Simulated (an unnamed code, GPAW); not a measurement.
**A 13-layer slab of Hf(0001): converging a work function**

How do cutoff, mesh, smearing and the dipole layer change the work function of a 13-layer slab of Hf(0001)?

Program: GPAW 26.7.0 and the unnamed code. Level of theory: unnamed-code plane waves; slab in vacuum with a dipole correction, relaxation; PAW set soft_1, in the first sound run; inputs show where later runs differ. Results are calculated unless marked as measured.

### Step 1. The structure

The cell holds 13 atoms: 13 Hf. Cell: a = 3.200 Å, b = 3.200 Å, c = 48.374 Å, α = 90.0°, β = 90.0°, γ = 60.0°. Vacuum lies along c.

Structure file:

```cif
data_structure
_symmetry_space_group_name_H-M 'P 1'
_symmetry_Int_Tables_number 1
_cell_length_a 3.2000
_cell_length_b 3.2000
_cell_length_c 48.3744
_cell_angle_alpha 90.000
_cell_angle_beta 90.000
_cell_angle_gamma 60.000
_cell_volume 428.99
loop_
_atom_site_label
_atom_site_type_symbol
_atom_site_fract_x
_atom_site_fract_y
_atom_site_fract_z
_atom_site_occupancy
Hf1 Hf 0.00000 0.00000 0.18605 1
Hf2 Hf 0.66667 0.66667 0.23837 1
Hf3 Hf 0.00000 0.00000 0.29070 1
Hf4 Hf 0.66667 0.66667 0.34302 1
Hf5 Hf 0.00000 0.00000 0.39535 1
Hf6 Hf 0.66667 0.66667 0.44767 1
Hf7 Hf 0.00000 0.00000 0.50000 1
Hf8 Hf 0.66667 0.66667 0.55233 1
Hf9 Hf 0.00000 0.00000 0.60465 1
Hf10 Hf 0.66667 0.66667 0.65698 1
Hf11 Hf 0.00000 0.00000 0.70930 1
Hf12 Hf 0.66667 0.66667 0.76163 1
Hf13 Hf 0.00000 0.00000 0.81395 1
```

### Step 2. Relaxation

The atoms are relaxed first, since the surface dipole, and with it the work function, follows the positions of the outer layers. The lowest 6 atoms are held at bulk positions and keep their forces.

The input, input.yaml:

```yaml
crystal:
  lattice:
    - [3.2, 0.0, 0.0]
    - [1.6, 2.7712812921, 0.0]
    - [0.0, 0.0, 48.3744]
  atoms:
    - { symbol: Hf, position: [0.0, 0.0, 0.1860488192] }
    - { symbol: Hf, position: [0.6666666667, 0.6666666667, 0.238374016] }
    - { symbol: Hf, position: [0.0, 0.0, 0.2906992128] }
    - { symbol: Hf, position: [0.6666666667, 0.6666666667, 0.3430244096] }
    - { symbol: Hf, position: [0.0, 0.0, 0.3953496064] }
    - { symbol: Hf, position: [0.6666666667, 0.6666666667, 0.4476748032] }
    - { symbol: Hf, position: [0.0, 0.0, 0.5] }
    - { symbol: Hf, position: [0.6666666667, 0.6666666667, 0.5523251968] }
    - { symbol: Hf, position: [0.0, 0.0, 0.6046503936] }
    - { symbol: Hf, position: [0.6666666667, 0.6666666667, 0.6569755904] }
    - { symbol: Hf, position: [0.0, 0.0, 0.7093007872] }
    - { symbol: Hf, position: [0.6666666667, 0.6666666667, 0.761625984] }
    - { symbol: Hf, position: [0.0, 0.0, 0.8139511808] }
kpoints:
  mp_grid: { grid: [11, 11, 1] }
hamiltonian:
  xc: pbe
  pseudopotentials: { kind: paw, paw: { folder: soft_1 } }
scf:
  occupations: { method: fermi_dirac, width: 0.1 }
efield:
  axis: 3
  dipole_correction: true
  ramp_width: 0.05
relax:
  f_tol: 0.02
  max_steps: 60
  constraints: [{ sites: [0, 1, 2, 3, 4, 5] }]
output:
  write_potential: true
  write_density: true
  volumetric_format: npy
```

The run is started by

```bash
> dft run input.yaml --threads 4 --pin off --max-ram 8192MiB --backend cpu --events-out ev --progress --plain --runs-dir out
```

Numbers of over 12 decimals in the logs are rounded to 6 here.

What it wrote:

```text
Engine: dft, aarch64-unknown-linux-gnu
Pseudopotentials: kind: paw
Pseudopotential: Hf, paw, valence charge 26, recommended cutoff 420 eV (normal), soft_1/Hf.paw
Functional definition: PBE
  parameter kappa = 0.804
  parameter beta = 0.066725
  exchange = pbe_x(kappa = kappa, mu = beta*pi^2/3)
  correlation = pbe_c(beta = beta)
Crystal: 13 atoms, lattice volume = 428.989 Å³
Basis set: ecut = 420 eV, 8477 PW (Γ), exchange–correlation on 48×48×648 points (8 copies of the dense FFT grid, shifted against one another)
Bands: 203, of which v1, the nominal top of the filled ones, is band 169 counted from 1 (168 counted from 0)
Symmetry: 6 space group operations
k-points: 16 of 121 (time reversal used)
Non-local potential: Hf, projectors of the file, l = 0: 3, l = 1: 2, l = 2: 2, l = 3: 3
PAW form: soft (Blöchl's): semilocal exchange-correlation on the pseudo side does not see the compensation charge
PAW one-centre angular grid: Hf, 590 points (default); XC on 64 Gauss nodes
Initial density: superposition of atomic densities (neutral atoms: chi_scale 0, normalization atom)
Initial wavefunctions: pseudopotential atomic-orbital guess
Functional: x = pbe(κ = 0.804, μ = 0.219515), c = pbe(β = 0.066725)
SCF iter   1: F=—  HF=-204390.581005 eV  |F-HF|=—  |Δ(HF+E_count)|=         —  Δρ=3.43e-2  dr2=1.61e2  ethr=3.10e-3  p=0.000 e·Å  D=6.23e-13 V/Å  ΔV_dip=-0.00 eV  dr2_dipole=5.65e-6  V_vac-E_F(+/−)=6.85/6.85 eV  ⟨swp⟩=6.3  Hψ=10362  notcnv=0  defer=37
efield: sawtooth ramp at fractional position 0.9750 (placed from the atoms, in the widest stretch of the axis that holds none; the zero of the levels goes with the place), width 0.0500; the density the first Hamiltonian is built on has a dipole p = 0.000 e·Å; the dipole correction subtracts the counter field D = 6.23e-13 V/Å, which shifts the + side's vacuum level by -0.00 eV against the − side's; the planar-averaged density in the ramp window peaks in size at 1.7e-6 e/Å³
preconditioner: auto → LDOS  [metal: Δε(μ)=0.014 eV  Ē_g=16.548 eV  σ=0.100 eV  W_gap=0.04  n_scr=166 (ndim 8)  ℏωp=31.7 eV  f_vac=0.302  D(μ)=13.96/eV (n_scr^D=114)  β→1.0]
SCF iter   2: F=—  HF=-204389.210859 eV  |F-HF|=—  |Δ(HF+E_count)|=    1.37e0  Δρ=2.69e-2  dr2=1.72e2  ethr=3.10e-3  p=0.000 e·Å  D=4.24e-5 V/Å  ΔV_dip=-0.00 eV  dr2_dipole=2.10e-4  V_vac-E_F(+/−)=2.47/2.47 eV  ⟨swp⟩=3.7  Hψ=7014  notcnv=0  defer=101
SCF iter   3: F=—  HF=-204387.065320 eV  |F-HF|=—  |Δ(HF+E_count)|=    2.15e0  Δρ=8.34e-3  dr2=1.08e1  ethr=3.10e-3  p=-0.000 e·Å  D=-4.68e-5 V/Å  ΔV_dip=0.00 eV  dr2_dipole=4.28e-5  V_vac-E_F(+/−)=5.15/5.15 eV  ⟨swp⟩=6.3  Hψ=7602  notcnv=0  defer=96
SCF iter   4: F=—  HF=-204386.877323 eV  |F-HF|=—  |Δ(HF+E_count)|=   1.88e-1  Δρ=1.98e-3  dr2=4.04e-1  ethr=3.10e-3  p=-0.000 e·Å  D=-1.45e-5 V/Å  ΔV_dip=0.00 eV  dr2_dipole=1.34e-7  V_vac-E_F(+/−)=4.45/4.45 eV  ⟨swp⟩=2.2  Hψ=3979  notcnv=0  defer=93
SCF iter   5: F=—  HF=-204386.877649 eV  |F-HF|=—  |Δ(HF+E_count)|=   3.26e-4  Δρ=9.37e-4  dr2=6.86e-3  ethr=1.20e-4  p=-0.000 e·Å  D=-8.55e-6 V/Å  ΔV_dip=0.00 eV  dr2_dipole=1.07e-6  V_vac-E_F(+/−)=4.42/4.42 eV  ⟨swp⟩=1.9  Hψ=3687  notcnv=0  defer=93
SCF iter   6: F=—  HF=-204386.875858 eV  |F-HF|=—  |Δ(HF+E_count)|=   1.79e-3  Δρ=2.46e-4  dr2=5.84e-4  ethr=2.03e-6  p=-0.000 e·Å  D=-6.76e-6 V/Å  ΔV_dip=0.00 eV  dr2_dipole=4.77e-7  V_vac-E_F(+/−)=4.41/4.41 eV  ⟨swp⟩=2.4  Hψ=6072  notcnv=0  defer=93
SCF iter   7: F=—  HF=-204386.875912 eV  |F-HF|=—  |Δ(HF+E_count)|=   5.40e-5  Δρ=1.36e-4  dr2=2.43e-4  ethr=1.73e-7  p=-0.000 e·Å  D=-4.13e-6 V/Å  ΔV_dip=0.00 eV  dr2_dipole=6.07e-8  V_vac-E_F(+/−)=4.40/4.40 eV  ⟨swp⟩=2.2  Hψ=6099  notcnv=0  defer=93
SCF iter   8: F=—  HF=-204386.875940 eV  |F-HF|=—  |Δ(HF+E_count)|=   2.79e-5  Δρ=5.08e-5  dr2=5.28e-5  ethr=7.19e-8  p=-0.000 e·Å  D=-1.64e-6 V/Å  ΔV_dip=0.00 eV  dr2_dipole=1.53e-8  V_vac-E_F(+/−)=4.38/4.38 eV  ⟨swp⟩=2.2  Hψ=5856  notcnv=0  defer=93
SCF iter   9: F=—  HF=-204386.875944 eV  |F-HF|=—  |Δ(HF+E_count)|=   3.63e-6  Δρ=2.99e-5  dr2=9.58e-5  ethr=1.56e-8  p=-0.000 e·Å  D=-6.71e-7 V/Å  ΔV_dip=0.00 eV  dr2_dipole=9.76e-9  V_vac-E_F(+/−)=4.37/4.37 eV  ⟨swp⟩=2.9  Hψ=6154  notcnv=0  defer=93
SCF iter  10: F=—  HF=-204386.875945 eV  |F-HF|=—  |Δ(HF+E_count)|=   8.12e-7  Δρ=1.50e-5  dr2=1.58e-5  ethr=1.56e-8  p=-0.000 e·Å  D=-2.40e-7 V/Å  ΔV_dip=0.00 eV  dr2_dipole=1.17e-9  V_vac-E_F(+/−)=4.36/4.36 eV  ⟨swp⟩=2.0  Hψ=4854  notcnv=0  defer=93
SCF iter  11: F=-204386.875946 eV  HF=-204386.875946 eV  |F-HF|=4.35e-8  |Δ(HF+E_count)|=   1.28e-6  Δρ=5.57e-6  dr2=2.56e-7  ethr=2.96e-9  p=-0.000 e·Å  D=-9.65e-8 V/Å  ΔV_dip=0.00 eV  dr2_dipole=4.49e-10  V_vac-E_F(+/−)=4.36/4.36 eV  ⟨swp⟩=22.1  Hψ=48771  notcnv=0
SCF 1 converged in 11 iterations: F = -204386.875946 eV  dr2 = 2.56e-7
  greatest PAW one-centre occupation: 0.999 electrons in one spin orbital (limit 2), on the Hf atom at site 0 (counted from 0), in its partial waves of l = 0
relax step   1: F+E_penalty+E_count = -204386.87594608 eV  Δ(F+E_penalty+E_count) = +0.000e0 eV  max|allowed force component| = 7.064e-1 eV/Å  Δτ_max = 0.0000 Å  (11 SCF iters, dr2 threshold 1.00e-5 eV, accepted)
Initial density: handed on by an earlier stage of this run
Initial wavefunctions: those handed on with the density
iter 1 solved again at ethr=1.11e-3 eV; its pass at ethr=3.10e-3 eV (dr2=3.76e0 eV) is discarded
SCF iter   1: F=—  HF=-204386.989742 eV  |F-HF|=—  |Δ(HF+E_count)|=         —  Δρ=5.89e-3  dr2=4.13e0  ethr=1.11e-3  p=0.000 e·Å  D=1.58e-7 V/Å  ΔV_dip=-0.00 eV  dr2_dipole=2.33e0  V_vac-E_F(+/−)=4.37/4.37 eV  ⟨swp⟩=1.0  Hψ=9925  notcnv=0  defer=58
efield: sawtooth ramp at fractional position 0.9750 (handed on by an earlier solve), width 0.0500; the density the first Hamiltonian is built on has a dipole p = 0.000 e·Å; the dipole correction subtracts the counter field D = 1.58e-7 V/Å, which shifts the + side's vacuum level by -0.00 eV against the − side's; the planar-averaged density in the ramp window peaks in size at 1.8e-6 e/Å³
preconditioner: auto → LDOS  [metal: Δε(μ)=0.008 eV  Ē_g=17.129 eV  σ=0.100 eV  W_gap=0.02  n_scr=166 (ndim 8)  ℏωp=31.7 eV  f_vac=0.308  D(μ)=12.34/eV (n_scr^D=52)  β→1.0]
SCF iter   2: F=—  HF=-204386.897404 eV  |F-HF|=—  |Δ(HF+E_count)|=   9.23e-2  Δρ=4.26e-3  dr2=4.17e-1  ethr=1.11e-3  p=0.010 e·Å  D=4.31e-3 V/Å  ΔV_dip=-0.21 eV  dr2_dipole=8.69e-2  V_vac-E_F(+/−)=4.15/4.36 eV  ⟨swp⟩=3.0  Hψ=5347  notcnv=0  defer=58
[...]
WARN: eigensolver did not converge (k=2): 10 band(s) unlocked after 104 sweeps at occupation × residual norm < 1.00e-8 eV (lowest unlocked band 0, counted from 0, weighed at 2.000 electrons; max residual 3.79e-7 eV among the unlocked bands, 3.79e-7 eV over every band, not weighted by occupation; other slots of this pass that fall short are told together in one closing line; warning suppressed for the rest of this close's residual-converged pass)
SCF 3 converged in 10 iterations: F = -204386.895175 eV  dr2 = 8.89e-8
  Residual-converged pass: ⟨swp⟩=7.4  Hψ=6028  notcnv=10  max |occ|·‖R‖ = 7.6e-7 eV (tolerance 1.0e-8 eV)  dr2=8.89e-8  dr2_onsite=2.10e-8  max |Δocc| = 1.8e-13
relax step   3: F+E_penalty+E_count = -204386.89517513 eV  Δ(F+E_penalty+E_count) = -1.923e-2 eV  max|allowed force component| = 5.269e-1 eV/Å  Δτ_max = 0.0799 Å  (10 SCF iters, accepted)
[...]
relax step   4: F+E_penalty+E_count = -204386.92994690 eV  Δ(F+E_penalty+E_count) = -3.477e-2 eV  max|allowed force component| = 4.467e-2 eV/Å  Δτ_max = 0.0942 Å  (7 SCF iters, dr2 threshold 1.74e-5 eV, accepted)
SCF iter   1: F=—  HF=-204386.930309 eV  |F-HF|=—  |Δ(HF+E_count)|=         —  Δρ=2.93e-4  dr2=8.31e-3  ethr=1.25e-5  p=0.002 e·Å  D=7.45e-4 V/Å  ΔV_dip=-0.04 eV  dr2_dipole=1.37e-3  V_vac-E_F(+/−)=4.32/4.36 eV  ⟨swp⟩=2.2  Hψ=4267  notcnv=0  defer=86
efield: sawtooth ramp at fractional position 0.9750 (handed on by an earlier solve), width 0.0500; the density the first Hamiltonian is built on has a dipole p = 0.002 e·Å; the dipole correction subtracts the counter field D = 7.45e-4 V/Å, which shifts the + side's vacuum level by -0.04 eV against the − side's; the planar-averaged density in the ramp window peaks in size at 7.6e-6 e/Å³
preconditioner: auto → LDOS  [metal: Δε(μ)=0.005 eV  Ē_g=17.115 eV  σ=0.100 eV  W_gap=0.01  n_scr=166 (ndim 8)  ℏωp=31.7 eV  f_vac=0.306  D(μ)=12.88/eV (n_scr^D=88)  β→1.0]
SCF iter   2: F=—  HF=-204386.930127 eV  |F-HF|=—  |Δ(HF+E_count)|=   1.82e-4  Δρ=1.37e-4  dr2=5.93e-4  ethr=2.46e-6  p=0.002 e·Å  D=7.40e-4 V/Å  ΔV_dip=-0.04 eV  dr2_dipole=1.48e-4  V_vac-E_F(+/−)=4.32/4.36 eV  ⟨swp⟩=1.1  Hψ=3746  notcnv=0  defer=86
SCF iter   3: F=—  HF=-204386.930108 eV  |F-HF|=—  |Δ(HF+E_count)|=   1.96e-5  Δρ=6.45e-5  dr2=3.93e-5  ethr=1.75e-7  p=0.002 e·Å  D=6.86e-4 V/Å  ΔV_dip=-0.03 eV  dr2_dipole=2.44e-8  V_vac-E_F(+/−)=4.33/4.36 eV  ⟨swp⟩=2.1  Hψ=5629  notcnv=0  defer=86
SCF iter   4: F=—  HF=-204386.930107 eV  |F-HF|=—  |Δ(HF+E_count)|=   8.29e-7  Δρ=1.25e-5  dr2=2.35e-6  ethr=1.16e-8  p=0.002 e·Å  D=6.58e-4 V/Å  ΔV_dip=-0.03 eV  dr2_dipole=4.99e-8  V_vac-E_F(+/−)=4.33/4.36 eV  ⟨swp⟩=2.5  Hψ=5703  notcnv=0  defer=86
SCF iter   5: F=—  HF=-204386.930107 eV  |F-HF|=—  |Δ(HF+E_count)|=   2.80e-7  Δρ=4.43e-6  dr2=6.87e-7  ethr=6.96e-10  p=0.001 e·Å  D=6.28e-4 V/Å  ΔV_dip=-0.03 eV  dr2_dipole=2.27e-7  V_vac-E_F(+/−)=4.33/4.36 eV  ⟨swp⟩=2.2  Hψ=5407  notcnv=0  defer=86
SCF iter   6: F=-204386.930107 eV  HF=-204386.930107 eV  |F-HF|=1.79e-8  |Δ(HF+E_count)|=   1.82e-8  Δρ=2.00e-6  dr2=7.15e-8  ethr=2.96e-11  p=0.001 e·Å  D=6.14e-4 V/Å  ΔV_dip=-0.03 eV  dr2_dipole=2.62e-9  V_vac-E_F(+/−)=4.33/4.36 eV  ⟨swp⟩=20.1  Hψ=47213  notcnv=0
SCF 5 converged in 6 iterations: F = -204386.930107 eV  dr2 = 7.15e-8
relax step   5: F+E_penalty+E_count = -204386.93010702 eV  Δ(F+E_penalty+E_count) = -1.601e-4 eV  max|allowed force component| = 3.910e-3 eV/Å  Δτ_max = 0.0082 Å  (6 SCF iters, accepted)
NSCF: frozen V_eff on 16 k-points
the band table was solved once a step of the walk had ended and its energy, with any forces and stress, was formed, with the checks that follow a solve (12793 applications of the Hamiltonian). They found nothing against the state; the energy, forces and stress were not computed again (output.eigenvalues in the input reference)
WARN: The output density's exchange-correlation potential varies sharply where the density is thin. Do not read a vacuum level from v_tot or v_xc, or from such a field of the output density. On a cell that repeats whose density bears no net charge and no dipole along the vacuum's axis use v_es (v_loc + v_h of the components); under efield.dipole_correction with no amplitude use v_es + v_field, which holds any externa [...]
SCF converged after 6 iterations
Free energy (F): -204386.930107 eV
Harris-Foulkes:  -204386.930107 eV  (|F-HF|=1.79e-8)
Internal energy: -204386.493404 eV  (E = F + TS)
E sigma→0 (E₀):  -204386.711755 eV
Entropy (-TS):   -0.436703 eV (-33.593 meV/atom)
Fermi energy:    10.967541 eV
Dipole field:    D = 0.000661 V/Å  (p = 0.001566 e·Å, saw-weighted, corrected)
Work function:   Φ+ = 4.3298 eV   Φ− = 4.3617 eV
Levels:          The Fermi level and band energies are counted from a zero that moves with the ramp; work functions are not
--- Per-component energies (eV) ---
  E_band       = -2551.651342
  E_kinetic    = 5311.816367
  E_local      = -1048768.648653  (includes V_loc(G=0)·N_el)
  E_nonlocal   = 750.602888
  E_hartree    = 522106.271305
  E_xc         = -3463.124965
  E_vxc        = -3309.045975  (∫ρ·V_xc dr)
  E_paw        = -100050.970528  (= ΣΔE_a)
  E_vpaw       = -749.026908  (= ΣTr[D̂ρ^β])
  E_aug_tail   = 0.001051  (compensation charges beyond the density's cutoff)
  E_efield     = 0.000001  (sawtooth field / dipole correction)
  E_vefield    = -0.002666  (∫n·V_field dr)
  E_ewald      = 419727.559131
  E_smearing   = -0.436703  (= −TS)
  E_closure    = -0.000000  (closes the sum)
  Σ components = -204386.930107   (vs F -204386.930107, Δ=0.00e0)
--- Forces (eV/Å), atoms counted from 1 ---
  atom   1  Hf     0.00000000     0.00000000     0.55752862
  atom   2  Hf     0.00000000    -0.00000000    -0.70618613
  atom   3  Hf     0.00000000     0.00000000     0.12635375
  atom   4  Hf     0.00000000    -0.00000000    -0.00835429
  atom   5  Hf    -0.00000000     0.00000000     0.00256502
  atom   6  Hf     0.00000000    -0.00000000     0.02896752
  atom   7  Hf     0.00000000     0.00000000    -0.00001111
  atom   8  Hf     0.00000000    -0.00000000    -0.00012212
  atom   9  Hf     0.00000000     0.00000000    -0.00042401
  atom  10  Hf     0.00000000    -0.00000000     0.00036642
  atom  11  Hf     0.00000000     0.00000000     0.00266720
  atom  12  Hf    -0.00000000    -0.00000000    -0.00390975
  atom  13  Hf     0.00000000     0.00000000     0.00050327
  max |Σ_I F_I| component: 5.56e-5 eV/Å
--- Band table (eV; the first three rows and the last of 16) ---
  k-point 0: bands = [... 165 lower, 11.6964, 11.9520, 11.9520, 11.9612, 11.9612, 11.9652, 11.9997, 11.9997, ... 30 higher]
  k-point 1: bands = [... 165 lower, 11.5812, 11.6052, 11.6224, 11.6624, 11.7170, 11.7650, 11.8542, 11.9258, ... 30 higher]
  k-point 2: bands = [... 165 lower, 10.9214, 10.9542, 11.0111, 11.1623, 11.1930, 11.5072, 11.5584, 11.6831, ... 30 higher]
  k-point 15: bands = [... 165 lower, 9.8199, 9.9787, 10.0596, 10.7112, 10.7422, 10.8033, 10.8745, 10.9390, ... 30 higher]
--- Relaxed structure (5 steps of the walk, 4 accepted, 0 SCFs on fresh bases) ---
  F+E_penalty+E_count = -204386.93010702 eV   max|allowed force component| = 3.910e-3 eV/Å
  atoms:
    - { symbol: Hf, position: [0.0, 0.0, 0.1860488192] }
    - { symbol: Hf, position: [0.666667, 0.666667, 0.238374016] }
    - { symbol: Hf, position: [0.0, 0.0, 0.2906992128] }
    - { symbol: Hf, position: [0.666667, 0.666667, 0.3430244096] }
    - { symbol: Hf, position: [0.0, 0.0, 0.3953496064] }
    - { symbol: Hf, position: [0.666667, 0.666667, 0.447675] }
    - { symbol: Hf, position: [0, 0, 0.500172] }
    - { symbol: Hf, position: [0.666667, 0.666667, 0.552650] }
    - { symbol: Hf, position: [2.4283869979993913e-19, 0, 0.605084] }
    - { symbol: Hf, position: [0.666667, 0.666667, 0.657743] }
    - { symbol: Hf, position: [2.334129806481464e-19, 0, 0.709718] }
    - { symbol: Hf, position: [0.666667, 0.666667, 0.763745] }
    - { symbol: Hf, position: [-5.738131777880635e-19, 0, 0.812925] }
```

Wall time 8.3 min (4 threads of Arm Neoverse V1, shared host); peak memory 2.4 GiB.

Relaxation path:

| step | energy less that of the first step (eV) | largest force component (eV/Å) |
| --- | --- | --- |
| 1 | 0.0000 | 0.7064 |
| 2 | 0.0120 | 1.0096 |
| 3 | -0.0192 | 0.5269 |
| 4 | -0.0540 | 0.0447 |
| 5 | -0.0542 | 0.0039 |

Relaxation step 2 was tried and not accepted.

The run keeps the 6 symmetry operations that it works with, so distortions that break them were not tested.

The atoms that moved most (Å):

| atom | dx | dy | dz | length |
| --- | --- | --- | --- | --- |
| Hf12 | 0.000 | 0.000 | 0.103 | 0.103 |
| Hf13 | 0.000 | 0.000 | -0.050 | 0.050 |
| Hf10 | 0.000 | 0.000 | 0.037 | 0.037 |
| Hf9 | 0.000 | 0.000 | 0.021 | 0.021 |
| Hf11 | 0.000 | 0.000 | 0.020 | 0.020 |
| Hf8 | 0.000 | 0.000 | 0.016 | 0.016 |
| Hf7 | 0.000 | 0.000 | 0.008 | 0.008 |

The relaxed structure:

```cif
data_structure
_symmetry_space_group_name_H-M 'P 1'
_symmetry_Int_Tables_number 1
_cell_length_a 3.2000
_cell_length_b 3.2000
_cell_length_c 48.3744
_cell_angle_alpha 90.000
_cell_angle_beta 90.000
_cell_angle_gamma 60.000
_cell_volume 428.99
loop_
_atom_site_label
_atom_site_type_symbol
_atom_site_fract_x
_atom_site_fract_y
_atom_site_fract_z
_atom_site_occupancy
Hf1 Hf 0.00000 0.00000 0.18605 1
Hf2 Hf 0.66667 0.66667 0.23837 1
Hf3 Hf 0.00000 0.00000 0.29070 1
Hf4 Hf 0.66667 0.66667 0.34302 1
Hf5 Hf 0.00000 0.00000 0.39535 1
Hf6 Hf 0.66667 0.66667 0.44767 1
Hf7 Hf 0.00000 0.00000 0.50017 1
Hf8 Hf 0.66667 0.66667 0.55265 1
Hf9 Hf 0.00000 0.00000 0.60508 1
Hf10 Hf 0.66667 0.66667 0.65774 1
Hf11 Hf 0.00000 0.00000 0.70972 1
Hf12 Hf 0.66667 0.66667 0.76375 1
Hf13 Hf 0.00000 0.00000 0.81293 1
```

This step gave:

- free energy: -204386.9301 eV
- smearing term TS: 0.4367 eV
- symmetry operations: 6
- upper work function: 4.330 eV
- lower work function: 4.362 eV
- dipole along the normal: 0.001566 e·Å
- dipole field: 6.61e-4 V/Å
- vacuum level above: 15.30 eV
- vacuum level below: 15.33 eV

The electrostatic potential energy of an electron (with the applied field's), less the Fermi level, planar mean oscillates, so the rows of the table below give means over windows of 2.54 Å about each position, cut where the curve ends. Its maxima inside the range that stand out by 2 % of the span (Å: eV): 10.3: -0.435, 12.8: -0.679, 15.4: -0.741, 17.9: -0.729, 20.5: -0.745, 23.0: -0.702, 25.5: -0.703, 28.1: -0.718, 30.6: -0.641, 33.1: -0.870, 35.7: -0.244, 38.1: -1.49. Its minima: 9.0: -12.1, 11.5: -11.9, 14.0: -11.8, 16.6: -11.9, 19.1: -11.9, 21.6: -11.9, 24.2: -11.9, 26.7: -11.9, 29.3: -11.9, 31.8: -11.9, 34.3: -11.8, 36.9: -11.8, 39.4: -12.0.

The electrostatic potential energy of an electron (with the applied field's), less the Fermi level, planar mean by z; means over each step:

z (Å), electrostatic potential energy of an electron (with the applied field's), less the Fermi level, planar mean (eV) and a bar from the least value:
```
     1.27        4.4 ##############################
     3.81        4.4 ##############################
     6.35        3.8 #############################
     8.89       -6.7 
    11.43       -6.7 
    13.97       -6.7 
    16.51       -6.8 
    19.05       -6.8 
    21.59       -6.8 
    24.13       -6.8 
    26.67       -6.8 
    29.21       -6.8 
    31.75       -6.8 
    34.29       -6.7 
    36.83       -6.7 
    39.37       -6.9 
    41.91        3.7 ############################
    44.45        4.3 ##############################
    46.99        4.3 ##############################
```

The valence density, planar mean oscillates, so the rows of the table below give means over windows of 2.54 Å about each position, cut where the curve ends. Its maxima inside the range that stand out by 2 % of the span (Å: e/Å³): 9.0: 3.49, 11.5: 3.50, 14.0: 3.51, 16.6: 3.52, 19.1: 3.52, 21.6: 3.53, 24.2: 3.53, 26.7: 3.53, 29.3: 3.53, 31.8: 3.52, 34.3: 3.53, 36.9: 3.43, 39.3: 3.46. Its minima: 10.3: 0.193, 12.8: 0.190, 15.4: 0.190, 17.9: 0.191, 20.5: 0.191, 23.0: 0.190, 25.5: 0.190, 28.1: 0.190, 30.6: 0.188, 33.1: 0.194, 35.7: 0.175, 38.1: 0.226.

Table of valence density, planar mean by z; means over each step:

| z (Å) | valence density, planar mean (e/Å³) |
| --- | --- |
| 3.81 | 5.4e-5 |
| 6.35 | 0.0129 |
| 8.89 | 1.13 |
| 11.43 | 1.16 |
| 13.97 | 1.16 |
| 16.51 | 1.15 |
| 19.05 | 1.15 |
| 21.59 | 1.15 |
| 24.13 | 1.15 |
| 26.67 | 1.15 |
| 29.21 | 1.15 |
| 31.75 | 1.15 |
| 34.29 | 1.15 |
| 36.83 | 1.16 |
| 39.37 | 1.14 |
| 41.91 | 0.0147 |
| 44.45 | 6.3e-5 |

The relaxation lowered the energy of the cell by 0.0542 eV.

(Part 1 of 3 ends here.)

[Logs are printed without paths, hosts, clocks, repeated set-up lines and the standing remarks that a program may print on its own settings, such as how far it seeks lower states.]

[Hosts, paths, dates, database ids (printed as entryN), source tags and the programs' standing remarks are cut or masked in the printed files.]
